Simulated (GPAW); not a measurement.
# 1T-NiSSe monolayer in an electric field, part 2 of 2

Wanted: the out-of-plane polarisability of 1T-NiSSe monolayer.

GPAW 26.7.0; GPAW, PAW setups; layer in a repeated cell with vacuum, relaxation of atoms and in-plane cell (the session's first sound run).

So far. Step 5 (Field on): The dipole is now -0.0683 e Å, against -0.042 in the run without a field.

### Step 8. Field on (continued)

Level of this step: GPAW, PAW setups; slab in vacuum (GPAW).

Table of electrostatic potential energy of an electron (without an applied field's), less the Fermi level, planar mean by z:

| z (Å) | electrostatic potential energy of an electron (without an applied field's), less the Fermi level, planar mean (eV) |
| --- | --- |
| 0.0 | 5.27 |
| 0.5 | 5.14 |
| 1.0 | 5.14 |
| 1.5 | 5.14 |
| 2.0 | 5.14 |
| 2.5 | 5.13 |
| 3.0 | 5.13 |
| 3.5 | 5.13 |
| 4.0 | 5.12 |
| 4.5 | 5.09 |
| 5.0 | 4.97 |
| 5.5 | 4.48 |
| 6.0 | 2.42 |
| 6.5 | -5.63 |
| 7.0 | -18.8 |
| 7.5 | -8.44 |
| 8.0 | -7.89 |
| 8.5 | -8.84 |
| 9.0 | -8.91 |
| 9.5 | -15.0 |
| 10.0 | -1.60 |
| 10.5 | 3.86 |
| 11.0 | 5.07 |
| 11.5 | 5.33 |
| 12.0 | 5.38 |
| 12.5 | 5.39 |
| 13.0 | 5.40 |
| 13.5 | 5.40 |
| 14.0 | 5.40 |
| 14.5 | 5.40 |
| 15.0 | 5.40 |
| 15.5 | 5.40 |
| 16.0 | 5.40 |

The dipole is now -0.0149 e Å, against -0.042 in the run without a field.

### Step 9. In a field

The input, run.py:

```python
import json
import numpy as np
from ase import Atoms
from gpaw import GPAW, PW
from gpaw.external import ConstantElectricField

slab = Atoms(
    ['Se', 'Ni', 'S'],
    positions=[
        [1.72335, 0.99498, 7.00000],
        [0.00000, 0.00000, 8.28982],
        [-0.00000, 1.98995, 9.42239]],
    cell=[[3.4467, -0.0, 0.0], [-1.72335, 2.98493, 0.0], [0.0, 0.0, 16.4224]],
    pbc=[True, True, False])

slab.calc = GPAW(mode=PW(400), xc='PBE', kpts={'size': (9, 9, 1), 'gamma': True},
                 occupations={'name': 'fermi-dirac', 'width': 0.05}, nbands='160%',
                 convergence={'density': 1e-05}, maxiter=200,
                 poissonsolver={'dipolelayer': 'xy'},
                 external=ConstantElectricField(0.2, [0, 0, 1]),
                 symmetry={'tolerance': 1e-3}, txt='slab.txt')
result = {}
energy = slab.get_potential_energy()
fermi = slab.calc.get_fermi_level()
v = slab.calc.get_electrostatic_potential().mean((0, 1)) - fermi
n = slab.calc.get_pseudo_density().mean((0, 1))
L = slab.cell[2, 2]
z = np.arange(len(v)) * L / len(v)
low, high = slab.positions[:, 2].min(), slab.positions[:, 2].max()
below, above = np.interp([low - 4.8, high + 4.8], z, v)
slopes = [np.interp(x, z, np.gradient(v, z)) for x in (low - 4.8, high + 4.8)]
eps = np.array([[slab.calc.get_eigenvalues(k, s) for k in range(len(slab.calc.get_ibz_k_points()))]
                for s in range(slab.calc.get_number_of_spins())]) - fermi
top, bottom = eps[eps < 0].max(), eps[eps > 0].min()
dipole = slab.get_dipole_moment()[2]
print(f'energy {energy:.4f} eV, Fermi level {fermi:.4f} eV, dipole {dipole:.5f} e A')
print(f'potential 4.8 A off the faces, from the Fermi level: lower {below:.4f} eV, upper {above:.4f} eV')
print(f'slope of the potential there: lower {slopes[0]:.5f}, upper {slopes[1]:.5f} eV/A')
print(f'nearest levels on the mesh: {top:.4f} and {bottom:.4f} eV')
print('magnetic moment', round(slab.get_magnetic_moment(), 3))
result.update(energy=energy, fermi=fermi, dipole=dipole, below=below, above=above, slopes=slopes, edges=[top, bottom],
              z=z.tolist(), v=v.tolist(), n=n.tolist(), positions=slab.positions.tolist(),
              forces=slab.get_forces(apply_constraint=False).tolist(), moments=slab.get_magnetic_moments().tolist())
json.dump(result, open('result.json', 'w'))
```

The run is started by

```bash
$ OMP_NUM_THREADS=1 OPENBLAS_NUM_THREADS=1 python run.py
```

Log:

```text
energy -15.4838 eV, Fermi level -1.5428 eV, dipole 0.01178 e A
potential 4.8 A off the faces, from the Fermi level: lower 5.3810 eV, upper 5.1740 eV
slope of the potential there: lower -0.00036, upper 0.00008 eV/A
nearest levels on the mesh: -0.1556 and 0.2302 eV
magnetic moment 0.0
```

Wall time 52 s (1 thread of Arm Neoverse V2, shared host); peak memory 0.24 GiB.

Electrostatic potential energy of an electron (without an applied field's), less the Fermi level, planar mean against z:

| z (Å) | electrostatic potential energy of an electron (without an applied field's), less the Fermi level, planar mean (eV) |
| --- | --- |
| 0.0 | 5.28 |
| 0.5 | 5.38 |
| 1.0 | 5.38 |
| 1.5 | 5.38 |
| 2.0 | 5.38 |
| 2.5 | 5.38 |
| 3.0 | 5.38 |
| 3.5 | 5.38 |
| 4.0 | 5.37 |
| 4.5 | 5.34 |
| 5.0 | 5.21 |
| 5.5 | 4.71 |
| 6.0 | 2.62 |
| 6.5 | -5.46 |
| 7.0 | -18.7 |
| 7.5 | -8.37 |
| 8.0 | -7.87 |
| 8.5 | -8.87 |
| 9.0 | -8.99 |
| 9.5 | -15.2 |
| 10.0 | -1.77 |
| 10.5 | 3.66 |
| 11.0 | 4.86 |
| 11.5 | 5.11 |
| 12.0 | 5.16 |
| 12.5 | 5.17 |
| 13.0 | 5.17 |
| 13.5 | 5.17 |
| 14.0 | 5.17 |
| 14.5 | 5.17 |
| 15.0 | 5.17 |
| 15.5 | 5.17 |
| 16.0 | 5.17 |

The dipole is now 0.0118 e Å, against -0.042 in the run without a field.

### Step 10. In a field

Changes to run.py since step 9:

```diff
@@ -19,3 +19,3 @@
                  poissonsolver={'dipolelayer': 'xy'},
-                 external=ConstantElectricField(0.2, [0, 0, 1]),
+                 external=ConstantElectricField(0.3, [0, 0, 1]),
                  symmetry={'tolerance': 1e-3}, txt='slab.txt')
```

Log:

```text
energy -15.4863 eV, Fermi level -1.5513 eV, dipole 0.03856 e A
potential 4.8 A off the faces, from the Fermi level: lower 5.6291 eV, upper 4.9511 eV
slope of the potential there: lower -0.00041, upper 0.00011 eV/A
nearest levels on the mesh: -0.1552 and 0.2299 eV
magnetic moment 0.0
```

Run time: 54 s. Hardware: 1 thread; peak memory 0.24 GiB.

The dipole is now 0.0386 e Å, against -0.042 in the run without a field.

### Step 11. The series

The members are put on one axis.

This step: induced dipole against applied field (GPAW 26.7.0).

The dipole along the normal by field:

| field (V/Å) | dipole along the normal (e·Å) |
| --- | --- |
| -0.200 | -0.0949 |
| -0.100 | -0.0683 |
| -0.050 | -0.0550 |
| 0.000 | -0.0416 |
| 0.050 | -0.0283 |
| 0.100 | -0.0149 |
| 0.200 | 0.0118 |
| 0.300 | 0.0386 |

### Step 12. What came out

| Item | Value |
| --- | --- |
| work function, upper and lower face | 5.623 and 4.891 eV |
| dipole along the normal | -0.0416 e Å |
| induced dipole per field | 0.267 e Å per V/Å |
| out-of-plane polarisability per area, α/(ε0 A) | 4.70 Å |

In words: The field induces 0.267 e Å per V/Å, a polarisable thickness α/(ε0 A) of 4.70 Å beside 2.42 Å between the outermost nuclei. A perfect conductor would give the distance between its two image planes; a dielectric of thickness t gives t(1 - 1/ε). The two faces differ by 0.73 eV, the step that the slab's dipole makes (e p/(ε0 A) gives 0.73 eV), so the dipole layer is needed. The induced dipole is linear in the field over this range. The relaxation of atoms and cell ran in a fully periodic cell without the dipole layer, so the atoms of this polar layer felt a small spurious field. The runs had no spin polarisation, so a magnetic state, which thin layers of d-metal atoms can have, wasn't tested. The layer's cell and atoms come from the relaxation; spin-orbit coupling and temperature are left out.

[Logs are printed without paths, hosts, clocks, repeated set-up lines and the standing remarks that a program may print on its own settings, such as how far it seeks lower states.]

[Hosts, paths, dates, database ids (printed as entryN), source tags and the programs' standing remarks are cut or masked in the printed files.]
